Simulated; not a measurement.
**CsCaF3 (001), CaF2 faces on W(100): work function and capacitance**

How does CsCaF3 (001), CaF2 faces on W(100) act as a gate dielectric or work-function layer?

Main program and level: unnamed code; plane-wave DFT, PBEsol-D3(BJ), built-in PAW.

## 1. The starting structure

The cell holds 10 atoms: 10 W. Its edges and angles: a = 4.520 Å, b = 4.520 Å, c = 24.263 Å, α = 90.0°, β = 90.0°, γ = 90.0°. Vacuum lies along c.

## 2. The bare metal

The metal alone, strained to the film's lattice, gives the work function from which the change is counted. The dipole correction removes the false field that a one-sided slab makes across the periodic vacuum, so each face gets a flat vacuum level of its own.

The input, input.yaml:

```yaml
crystal:
  lattice:
    - [4.52, 0.0, 0.0]
    - [0.0, 4.52, 0.0]
    - [0.0, 0.0, 24.2627920959]
  atoms:
    - { symbol: W, position: [0.0, 0.0, 0.3709383473] }
    - { symbol: W, position: [0.5, 0.5, 0.3709383473] }
    - { symbol: W, position: [0.0, 0.5, 0.4354691736] }
    - { symbol: W, position: [0.5, 0.0, 0.4354691736] }
    - { symbol: W, position: [0.0, 0.0, 0.5] }
    - { symbol: W, position: [0.5, 0.5, 0.5] }
    - { symbol: W, position: [0.0, 0.5, 0.5645308264] }
    - { symbol: W, position: [0.5, 0.0, 0.5645308264] }
    - { symbol: W, position: [0.0, 0.0, 0.6290616527] }
    - { symbol: W, position: [0.5, 0.5, 0.6290616527] }
kpoints:
  mp_grid: { grid: [8, 8, 1] }
hamiltonian:
  xc: pbesol
  dispersion: d3bj
scf:
  occupations: { method: fermi_dirac, width: 0.1 }
  convergence: { dr2_threshold: 1.0e-09 }
efield:
  axis: 3
  dipole_correction: true
  ramp_position: 0.97
  ramp_width: 0.06
relax:
  f_tol: 0.01
  max_steps: 90
  constraints: [{ sites: [0, 1, 2, 3] }]
output:
  write_potential: true
  write_density: true
  volumetric_format: npy
```

Launch:

```
dft run input.yaml --threads 4 --pin off --max-ram 8192MiB --backend cpu --events-out ev --progress --plain --runs-dir out
```

Numbers of over 12 decimals in the logs are rounded to 6 here.

What it wrote:

```text
Engine: dft, aarch64-unknown-linux-gnu
Pseudopotentials: kind: paw
Pseudopotential: W, paw, valence charge 14, recommended cutoff 420 eV (normal), W.paw
Functional definition: PBEsol
  exchange = pbesol_x
  correlation = pbesol_c
Crystal: 10 atoms, lattice volume = 495.699 Å³
Basis set: ecut = 420 eV, 9713 PW (Γ), exchange–correlation on 64×64×360 points (8 copies of the dense FFT grid, shifted against one another)
Bands: 84, of which v1, the nominal top of the filled ones, is band 70 counted from 1 (69 counted from 0)
Symmetry: 16 space group operations
k-points: 15 of 64
Non-local potential: W, projectors of the file, l = 0: 3, l = 1: 2, l = 2: 2, l = 3: 1
PAW form: soft (Blöchl's): semilocal exchange-correlation on the pseudo side does not see the compensation charge
PAW frozen core: W, regenerated for the run's functional, and the local potential with it (the file was generated under x = pbe(κ = 0.804, μ = 0.219515), c = pbe(β = 0.066725))
PAW one-centre angular grid: W, 590 points (default); XC on 64 Gauss nodes
Initial density: superposition of atomic densities (neutral atoms: chi_scale 0, normalization atom), corrected by the library's trained network
Initial wavefunctions: pseudopotential atomic-orbital guess
Functional: x = pbesol(κ = 0.804, μ = 0.123457), c = pbesol(β = 0.046)
SCF iter   1: F=—  HF=-102558.476625 eV  |F-HF|=—  |Δ(HF+E_count)|=         —  Δρ=6.29e-3  dr2=9.25e-1  ethr=1.77e-3  p=-0.000 e·Å  D=-4.34e-14 V/Å  ΔV_dip=0.00 eV  dr2_dipole=2.58e-8  V_vac-E_F(+/−)=4.51/4.51 eV  ⟨swp⟩=9.5  Hψ=6062  notcnv=0
efield: sawtooth ramp at fractional position 0.9700 (set: `efield.ramp_position`, or a place that a band, a saddle search or an elastic batch's reference lends), width 0.0600; the density the first Hamiltonian is built on has a dipole p = -0.000 e·Å; the dipole correction subtracts the counter field D = -4.34e-14 V/Å, which shifts the + side's vacuum level by +0.00 eV against the − side's; the planar-averaged density in the ramp window peaks in size at 1.3e-5 e/Å³
preconditioner: auto → LDOS  [metal: Δε(μ)=0.025 eV  Ē_g=4.143 eV  σ=0.100 eV  W_gap=0.06  n_scr=96 (ndim 8)  ℏωp=12.9 eV  f_vac=0.580  D(μ)=12.83/eV (n_scr^D=96)  β→1.0]
SCF iter   2: F=—  HF=-102558.424522 eV  |F-HF|=—  |Δ(HF+E_count)|=   5.21e-2  Δρ=4.39e-3  dr2=2.26e-1  ethr=6.61e-4  p=-0.000 e·Å  D=-6.12e-6 V/Å  ΔV_dip=0.00 eV  dr2_dipole=3.16e-8  V_vac-E_F(+/−)=4.37/4.37 eV  ⟨swp⟩=3.2  Hψ=2133  notcnv=0
SCF iter   3: F=—  HF=-102558.400988 eV  |F-HF|=—  |Δ(HF+E_count)|=   2.35e-2  Δρ=1.21e-3  dr2=2.36e-2  ethr=1.61e-4  p=-0.000 e·Å  D=-1.07e-5 V/Å  ΔV_dip=0.00 eV  dr2_dipole=9.79e-10  V_vac-E_F(+/−)=4.37/4.37 eV  ⟨swp⟩=2.1  Hψ=1898  notcnv=0
SCF iter   4: F=—  HF=-102558.399392 eV  |F-HF|=—  |Δ(HF+E_count)|=   1.60e-3  Δρ=2.70e-4  dr2=9.51e-4  ethr=1.69e-5  p=-0.000 e·Å  D=-5.85e-6 V/Å  ΔV_dip=0.00 eV  dr2_dipole=4.79e-11  V_vac-E_F(+/−)=4.33/4.33 eV  ⟨swp⟩=2.3  Hψ=1714  notcnv=0
SCF iter   5: F=—  HF=-102558.399399 eV  |F-HF|=—  |Δ(HF+E_count)|=   7.22e-6  Δρ=1.25e-4  dr2=1.16e-4  ethr=6.79e-7  p=-0.000 e·Å  D=-3.32e-6 V/Å  ΔV_dip=0.00 eV  dr2_dipole=5.84e-13  V_vac-E_F(+/−)=4.31/4.31 eV  ⟨swp⟩=3.2  Hψ=2118  notcnv=0
SCF iter   6: F=—  HF=-102558.399429 eV  |F-HF|=—  |Δ(HF+E_count)|=   2.98e-5  Δρ=2.84e-5  dr2=9.83e-6  ethr=8.26e-8  p=-0.000 e·Å  D=-1.94e-6 V/Å  ΔV_dip=0.00 eV  dr2_dipole=1.18e-11  V_vac-E_F(+/−)=4.31/4.31 eV  ⟨swp⟩=2.7  Hψ=2104  notcnv=0
SCF iter   7: F=—  HF=-102558.400055 eV  |F-HF|=—  |Δ(HF+E_count)|=   6.26e-4  Δρ=8.65e-6  dr2=7.72e-7  ethr=7.02e-9  p=-0.000 e·Å  D=-9.43e-7 V/Å  ΔV_dip=0.00 eV  dr2_dipole=8.67e-13  V_vac-E_F(+/−)=4.30/4.30 eV  ⟨swp⟩=2.5  Hψ=1849  notcnv=0
SCF iter   8: F=—  HF=-102558.400056 eV  |F-HF|=—  |Δ(HF+E_count)|=   7.84e-7  Δρ=3.48e-6  dr2=1.61e-7  ethr=5.51e-10  p=-0.000 e·Å  D=-4.37e-7 V/Å  ΔV_dip=0.00 eV  dr2_dipole=9.32e-15  V_vac-E_F(+/−)=4.30/4.30 eV  ⟨swp⟩=3.4  Hψ=2518  notcnv=0
SCF iter   9: F=—  HF=-102558.400056 eV  |F-HF|=—  |Δ(HF+E_count)|=   9.41e-8  Δρ=1.28e-6  dr2=2.28e-8  ethr=1.15e-10  p=-0.000 e·Å  D=-1.55e-7 V/Å  ΔV_dip=0.00 eV  dr2_dipole=4.52e-14  V_vac-E_F(+/−)=4.30/4.30 eV  ⟨swp⟩=2.3  Hψ=1876  notcnv=0
SCF iter  10: F=—  HF=-102558.400056 eV  |F-HF|=—  |Δ(HF+E_count)|=   3.06e-8  Δρ=3.89e-7  dr2=2.13e-9  ethr=1.63e-11  p=-0.000 e·Å  D=-3.95e-8 V/Å  ΔV_dip=0.00 eV  dr2_dipole=3.71e-12  V_vac-E_F(+/−)=4.30/4.30 eV  ⟨swp⟩=2.7  Hψ=2075  notcnv=0
SCF iter  11: F=-102558.400056 eV  HF=-102558.400056 eV  |F-HF|=2.91e-11  |Δ(HF+E_count)|=   3.17e-9  Δρ=9.58e-8  dr2=1.09e-10  ethr=1.00e-12  p=-0.000 e·Å  D=-4.69e-9 V/Å  ΔV_dip=0.00 eV  dr2_dipole=5.36e-13  V_vac-E_F(+/−)=4.30/4.30 eV  ⟨swp⟩=9.8  Hψ=8147  notcnv=0
SCF 1 converged in 11 iterations: F = -102558.400056 eV  dr2 = 1.09e-10
  greatest PAW one-centre occupation: 1.000 electrons in one spin orbital (limit 2), on the W atom at site 3 (counted from 0), in its partial waves of l = 0
relax step   1: F+E_penalty+E_count = -102558.40005622 eV  Δ(F+E_penalty+E_count) = +0.000e0 eV  max|allowed force component| = 2.110e0 eV/Å  Δτ_max = 0.0000 Å  (11 SCF iters, accepted)
Initial density: handed on by an earlier stage of this run
Initial wavefunctions: those handed on with the density
iter 1 solved again at ethr=3.07e-3 eV; its pass at ethr=3.10e-3 eV (dr2=4.30e0 eV) is discarded
SCF iter   1: F=—  HF=-102558.914752 eV  |F-HF|=—  |Δ(HF+E_count)|=         —  Δρ=1.10e-2  dr2=4.42e0  ethr=3.07e-3  p=-0.000 e·Å  D=-5.09e-7 V/Å  ΔV_dip=0.00 eV  dr2_dipole=1.11e0  V_vac-E_F(+/−)=4.34/4.34 eV  ⟨swp⟩=1.0  Hψ=4835  notcnv=0
efield: sawtooth ramp at fractional position 0.9700 (set: `efield.ramp_position`, or a place that a band, a saddle search or an elastic batch's reference lends), width 0.0600; the density the first Hamiltonian is built on has a dipole p = -0.000 e·Å; the dipole correction subtracts the counter field D = -5.09e-7 V/Å, which shifts the + side's vacuum level by +0.00 eV against the − side's; the planar-averaged density in the ramp window peaks in size at 2.3e-6 e/Å³
preconditioner: auto → LDOS  [metal: Δε(μ)=0.003 eV  Ē_g=4.290 eV  σ=0.100 eV  W_gap=0.01  n_scr=96 (ndim 8)  ℏωp=12.9 eV  f_vac=0.588  D(μ)=10.98/eV (n_scr^D=70)  β→1.0]
SCF iter   2: F=—  HF=-102558.792990 eV  |F-HF|=—  |Δ(HF+E_count)|=   1.22e-1  Δρ=4.75e-3  dr2=6.22e-1  ethr=3.07e-3  p=0.023 e·Å  D=8.35e-3 V/Å  ΔV_dip=-0.20 eV  dr2_dipole=1.77e-2  V_vac-E_F(+/−)=4.09/4.29 eV  ⟨swp⟩=2.9  Hψ=1933  notcnv=0
[...]
SCF iter  10: F=—  HF=-102558.818426 eV  |F-HF|=—  |Δ(HF+E_count)|=   3.08e-8  Δρ=5.59e-7  dr2=2.54e-9  ethr=1.57e-11  p=0.014 e·Å  D=5.05e-3 V/Å  ΔV_dip=-0.12 eV  dr2_dipole=2.35e-10  V_vac-E_F(+/−)=4.20/4.32 eV  ⟨swp⟩=3.3  Hψ=2824  notcnv=0
SCF iter  11: F=-102558.818426 eV  HF=-102558.818426 eV  |F-HF|=1.08e-9  |Δ(HF+E_count)|=   5.79e-9  Δρ=2.22e-7  dr2=8.02e-10  ethr=1.00e-12  p=0.014 e·Å  D=5.05e-3 V/Å  ΔV_dip=-0.12 eV  dr2_dipole=9.65e-11  V_vac-E_F(+/−)=4.20/4.32 eV  ⟨swp⟩=10.9  Hψ=8724  notcnv=0
SCF 3 converged in 11 iterations: F = -102558.818426 eV  dr2 = 8.02e-10
  greatest PAW one-centre occupation: 1.000 electrons in one spin orbital (limit 2), on the W atom at site 1 (counted from 0), in its partial waves of l = 0
relax step   3: F+E_penalty+E_count = -102558.81842591 eV  Δ(F+E_penalty+E_count) = -8.706e-2 eV  max|allowed force component| = 6.742e-1 eV/Å  Δτ_max = 0.1986 Å  (11 SCF iters, accepted)
[...]
relax step   4: F+E_penalty+E_count = -102558.90140903 eV  Δ(F+E_penalty+E_count) = -8.298e-2 eV  max|allowed force component| = 2.181e-2 eV/Å  Δτ_max = 0.0961 Å  (11 SCF iters, accepted)
SCF iter   1: F=—  HF=-102558.900823 eV  |F-HF|=—  |Δ(HF+E_count)|=         —  Δρ=9.14e-5  dr2=4.55e-4  ethr=1.69e-6  p=0.013 e·Å  D=4.72e-3 V/Å  ΔV_dip=-0.11 eV  dr2_dipole=1.50e-4  V_vac-E_F(+/−)=4.20/4.32 eV  ⟨swp⟩=2.0  Hψ=1667  notcnv=0
efield: sawtooth ramp at fractional position 0.9700 (set: `efield.ramp_position`, or a place that a band, a saddle search or an elastic batch's reference lends), width 0.0600; the density the first Hamiltonian is built on has a dipole p = 0.013 e·Å; the dipole correction subtracts the counter field D = 4.72e-3 V/Å, which shifts the + side's vacuum level by -0.11 eV against the − side's; the planar-averaged density in the ramp window peaks in size at 2.1e-6 e/Å³
preconditioner: auto → LDOS  [metal: Δε(μ)=0.016 eV  Ē_g=4.270 eV  σ=0.100 eV  W_gap=0.04  n_scr=96 (ndim 8)  ℏωp=12.9 eV  f_vac=0.589  D(μ)=12.07/eV (n_scr^D=88)  β→1.0]
SCF iter   2: F=—  HF=-102558.900817 eV  |F-HF|=—  |Δ(HF+E_count)|=   5.92e-6  Δρ=2.88e-5  dr2=1.43e-5  ethr=3.25e-7  p=0.013 e·Å  D=4.70e-3 V/Å  ΔV_dip=-0.11 eV  dr2_dipole=7.55e-7  V_vac-E_F(+/−)=4.20/4.32 eV  ⟨swp⟩=1.2  Hψ=1470  notcnv=0
SCF iter   3: F=—  HF=-102558.900710 eV  |F-HF|=—  |Δ(HF+E_count)|=   1.07e-4  Δρ=2.51e-5  dr2=1.10e-5  ethr=1.02e-8  p=0.013 e·Å  D=4.70e-3 V/Å  ΔV_dip=-0.11 eV  dr2_dipole=1.50e-7  V_vac-E_F(+/−)=4.20/4.32 eV  ⟨swp⟩=3.0  Hψ=2494  notcnv=0
SCF iter   4: F=—  HF=-102558.901437 eV  |F-HF|=—  |Δ(HF+E_count)|=   7.27e-4  Δρ=2.15e-6  dr2=4.31e-8  ethr=7.84e-9  p=0.013 e·Å  D=4.71e-3 V/Å  ΔV_dip=-0.11 eV  dr2_dipole=1.13e-10  V_vac-E_F(+/−)=4.20/4.32 eV  ⟨swp⟩=2.0  Hψ=1724  notcnv=0
SCF iter   5: F=—  HF=-102558.901437 eV  |F-HF|=—  |Δ(HF+E_count)|=   1.32e-7  Δρ=7.32e-7  dr2=4.23e-9  ethr=3.08e-11  p=0.013 e·Å  D=4.71e-3 V/Å  ΔV_dip=-0.11 eV  dr2_dipole=3.05e-10  V_vac-E_F(+/−)=4.20/4.32 eV  ⟨swp⟩=3.1  Hψ=2605  notcnv=0
SCF iter   6: F=—  HF=-102558.901437 eV  |F-HF|=—  |Δ(HF+E_count)|=   1.35e-8  Δρ=2.90e-7  dr2=1.28e-9  ethr=1.00e-12  p=0.013 e·Å  D=4.71e-3 V/Å  ΔV_dip=-0.11 eV  dr2_dipole=2.57e-11  V_vac-E_F(+/−)=4.20/4.32 eV  ⟨swp⟩=10.6  Hψ=8846  notcnv=0
SCF iter   7: F=-102558.901437 eV  HF=-102558.901437 eV  |F-HF|=1.60e-10  |Δ(HF+E_count)|=  9.60e-10  Δρ=9.00e-8  dr2=8.08e-11  ethr=1.00e-12  p=0.013 e·Å  D=4.72e-3 V/Å  ΔV_dip=-0.11 eV  dr2_dipole=1.16e-11  V_vac-E_F(+/−)=4.20/4.32 eV  ⟨swp⟩=9.8  Hψ=7846  notcnv=0
SCF 5 converged in 7 iterations: F = -102558.901437 eV  dr2 = 8.08e-11
relax step   5: F+E_penalty+E_count = -102558.90143731 eV  Δ(F+E_penalty+E_count) = -2.829e-5 eV  max|allowed force component| = 5.780e-3 eV/Å  Δτ_max = 0.0011 Å  (7 SCF iters, accepted)
NSCF: frozen V_eff on 15 k-points
the search or the solves at the SCF's close seem to have found levels that the self-consistency loop had missed (the run counts 1). By its estimate they hold 4.99e-12 electrons. The energies and the density leave them out; if the run goes on with those levels, later outputs use occupations computed again with them
WARN: The output density's exchange-correlation potential varies sharply where the density is thin. Do not read a vacuum level from v_tot or v_xc, or from such a field of the output density. On a cell that repeats whose density bears no net charge and no dipole along the vacuum's axis use v_es (v_loc + v_h of the components); under efield.dipole_correction with no amplitude use v_es + v_field, which holds any externa [...]
SCF converged after 7 iterations
Free energy (F): -102558.901437 eV
Harris-Foulkes:  -102558.901437 eV  (|F-HF|=1.60e-10)
Internal energy: -102558.513931 eV  (E = F + TS)
E sigma→0 (E₀):  -102558.707684 eV
Entropy (-TS):   -0.387506 eV (-38.751 meV/atom)
Fermi energy:    4.341981 eV
Dipole field:    D = 0.004720 V/Å  (p = 0.012929 e·Å, saw-weighted, corrected)
Work function:   Φ+ = 4.2043 eV   Φ− = 4.3188 eV
Levels:          The Fermi level and band energies are counted from a zero that moves with the ramp; work functions are not
--- Per-component energies (eV) ---
  E_band       = -3329.078640
  E_kinetic    = 4479.878260
  E_local      = -172351.344197  (includes V_loc(G=0)·N_el)
  E_nonlocal   = 43.145573
  E_hartree    = 84068.427106
  E_xc         = -2635.887600
  E_vxc        = -2365.262995  (∫ρ·V_xc dr)
  E_paw        = -84361.975670  (= ΣΔE_a)
  E_vpaw       = -1272.385265  (= ΣTr[D̂ρ^β])
  E_aug_tail   = -0.000617  (compensation charges beyond the density's cutoff)
  E_efield     = 0.000031  (sawtooth field / dipole correction)
  E_vefield    = 0.038683  (∫n·V_field dr)
  E_ewald      = 68201.673804
  E_disp       = -4.648543  (pairwise vdW)
  E_core_change = 2.217922  (= ΣΔE_core)
  E_smearing   = -0.387506  (= −TS)
  E_closure    = -0.000000  (closes the sum)
  Σ components = -102558.901437   (vs F -102558.901437, Δ=0.00e0)
--- Forces (eV/Å), atoms counted from 1 ---
  atom   1  W      0.00000000    -0.00000000     1.79404896
  atom   2  W      0.00000000     0.00000000     1.79404896
  atom   3  W      0.00000000    -0.00000000    -1.79151934
  atom   4  W      0.00000000     0.00000000    -1.79151934
  atom   5  W      0.00000000     0.00000000    -0.00578008
  atom   6  W     -0.00000000    -0.00000000    -0.00578008
  atom   7  W      0.00000000    -0.00000000     0.00327054
  atom   8  W      0.00000000    -0.00000000     0.00327054
  atom   9  W      0.00000000     0.00000000    -0.00001794
  atom  10  W      0.00000000     0.00000000    -0.00001794
  max |Σ_I F_I| component: 4.30e-6 eV/Å
--- Band table (eV; the first three rows and the last of 15) ---
  k-point 0: bands = [... 66 lower, 4.0211, 4.1343, 4.1634, 4.3263, 4.3263, 4.4814, 5.8324, 5.8324, ... 10 higher]
  k-point 1: bands = [... 66 lower, 3.8070, 4.0720, 4.2094, 4.3094, 4.8949, 4.9245, 5.3137, 5.3977, ... 10 higher]
  k-point 2: bands = [... 66 lower, 3.8641, 4.1219, 4.1338, 4.5819, 4.6054, 4.8327, 4.8464, 4.9827, ... 10 higher]
  k-point 14: bands = [... 66 lower, 4.1587, 4.1587, 4.3092, 4.3092, 4.7064, 4.7064, 5.5330, 5.5330, ... 10 higher]
--- Relaxed structure (5 steps of the walk, 5 accepted, 0 SCFs on fresh bases) ---
  F+E_penalty+E_count = -102558.90143731 eV   max|allowed force component| = 5.780e-3 eV/Å
  atoms:
    - { symbol: W, position: [0.0, 0.0, 0.370938] }
    - { symbol: W, position: [0.5, 0.5, 0.370938] }
    - { symbol: W, position: [0.0, 0.5, 0.435469] }
    - { symbol: W, position: [0.5, 0.0, 0.435469] }
    - { symbol: W, position: [0, 0, 0.497764] }
    - { symbol: W, position: [0.5, 0.5, 0.497764] }
    - { symbol: W, position: [0, 0.5, 0.564085] }
    - { symbol: W, position: [0.5, 0, 0.564085] }
    - { symbol: W, position: [0, 0, 0.619698] }
    - { symbol: W, position: [0.5, 0.5, 0.619698] }
```

Wall time 2.5 min (4 threads of Arm Neoverse N1, shared host); peak memory 1.3 GiB.

Relaxation path:

```tsv
step	energy less that of the first step (eV)	largest force component (eV/Å)
1	0.0000	2.1099
2	-0.3313	1.3988
3	-0.4184	0.6742
4	-0.5014	0.0218
5	-0.5014	0.0058
```

Forces are held to the 16 operations that the run works with; a distortion that breaks them can't arise in this run.

The atoms that moved most (Å):

```tsv
atom	dx	dy	dz	length
W10	0.000	0.000	-0.227	0.227
W9	0.000	0.000	-0.227	0.227
W6	0.000	0.000	-0.054	0.054
W5	0.000	0.000	-0.054	0.054
W8	0.000	0.000	-0.011	0.011
W7	0.000	0.000	-0.011	0.011
```

This step gave:

```yaml
energy_at_zero_smearing: -102558.7077 eV
work_function_upper_face: 4.204 eV
work_function_lower_face: 4.319 eV
dipole_along_the_normal: 0.01293 e·Å
step_between_the_vacuum_levels: -0.1145 eV
```

Running mean over 1.566 and then 4.52 Å of the planar mean; the ramp of the sawtooth is left out. Electron's electrostatic potential energy less the Fermi level against z:

```tsv
z (Å)	electron's electrostatic potential energy less the Fermi level (eV)
3.0	4.32
3.5	4.31
4.0	4.30
4.5	4.27
5.0	4.18
5.5	3.89
6.0	3.13
6.5	1.81
7.0	0.123
7.5	-1.66
8.0	-3.47
8.5	-5.31
9.0	-7.18
9.5	-8.99
10.0	-10.6
10.5	-11.7
11.0	-12.2
11.5	-12.4
12.0	-12.6
12.5	-12.8
13.0	-12.8
13.5	-12.3
14.0	-11.1
14.5	-9.56
15.0	-7.85
15.5	-6.09
16.0	-4.23
16.5	-2.24
17.0	-0.222
17.5	1.60
18.0	2.97
18.5	3.75
19.0	4.06
19.5	4.16
20.0	4.19
20.5	4.20
21.0	4.20
```

The relaxation took 5 steps and lowered the energy by 0.50 eV; the largest force on the free atoms ends at 0.0058 eV/Å.

The work function of the upper face is 4.20 eV.

[end of part 1 of 4]

[Logs are printed without paths, hosts, clocks, repeated set-up lines and the standing remarks that a program may print on its own settings, such as how far it seeks lower states.]

[Hosts, paths, dates, database ids (printed as entryN), source tags and the programs' standing remarks are cut or masked in the printed files.]

[Maps of the electrostatic potential energy from the program leave out the sawtooth potential of an applied field or a dipole correction, so their vacuum need not be flat; planar profiles and work functions include it.]
